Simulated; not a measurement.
Computed results, one entry a study.

```
Simulated STM of Mo(110)-(rectangular two-atom cell)-I, longbridge site
1.0
     4.45477    0.00000    0.00000
     0.00000    3.15000    0.00000
     0.00000    0.00000   26.22139
Mo I
8 1
Direct
  0.00000 0.00000 0.32416
  0.50000 0.50000 0.32416
  0.00000 0.50000 0.40911
  0.50000 0.00000 0.40911
  0.00000 0.00000 0.49164
  0.50000 0.50000 0.49518
  0.00000 0.50000 0.57332
  0.50000 0.00000 0.57779
  0.00000 0.00000 0.66160
# method: plane-wave DFT, PBE-D3(BJ), built-in PAW; Tersoff-Hamann images (and 1 further level or step)
# program: unnamed code
# settings of one run: cutoff 420 eV, 14×20×1 k-mesh, Fermi-Dirac occupations, smearing width 0.05 eV, surface Mo(110)-(rectangular two-atom cell)-I, longbridge site, biases (-0.3, -1, -2, 0.3, 1, 2) V, heights (3, 5) Å, PAW set soft 2
# cost: 4 runs, 4.7 min in all on 4 threads of Arm Neoverse V1, shared host (the runs of this entry)
# notes: The program’s warnings: xc potential rough in thin density. The in-plane cell was held at the value typed in, not relaxed. Spin-orbit coupling is left out, which matters for the bands of elements this heavy.
# work function: 3.42 eV
# filled states, sample bias -0.3 V, setpoint the mean density at 3 Å: corrugation 0.51 Å, highest over Mo
# filled states, sample bias -0.3 V, setpoint the mean density at 5 Å: corrugation 0.17 Å, highest over Mo
# filled states, sample bias -1 V, setpoint the mean density at 3 Å: corrugation 0.58 Å, highest over Mo
# filled states, sample bias -1 V, setpoint the mean density at 5 Å: corrugation 0.21 Å, highest over Mo
# filled states, sample bias -2 V, setpoint the mean density at 3 Å: corrugation 0.56 Å, highest over I
# filled states, sample bias -2 V, setpoint the mean density at 5 Å: corrugation 0.19 Å, highest over Mo
# empty states, sample bias +0.3 V, setpoint the mean density at 3 Å: corrugation 0.34 Å, highest over I
# empty states, sample bias +0.3 V, setpoint the mean density at 5 Å: corrugation 0.060 Å, highest over I
# empty states, sample bias +1 V, setpoint the mean density at 3 Å: corrugation 0.32 Å, highest over I
# empty states, sample bias +1 V, setpoint the mean density at 5 Å: corrugation 0.038 Å, highest over I
# empty states, sample bias +2 V, setpoint the mean density at 3 Å: corrugation 0.45 Å, highest over I
# empty states, sample bias +2 V, setpoint the mean density at 5 Å: corrugation 0.11 Å, highest over I
```

[Logs are printed without paths, hosts, clocks, repeated set-up lines and the standing remarks that a program may print on its own settings, such as how far it seeks lower states.]

[Hosts, paths, dates, database ids (printed as entryN), source tags and the programs' standing remarks are cut or masked in the printed files.]
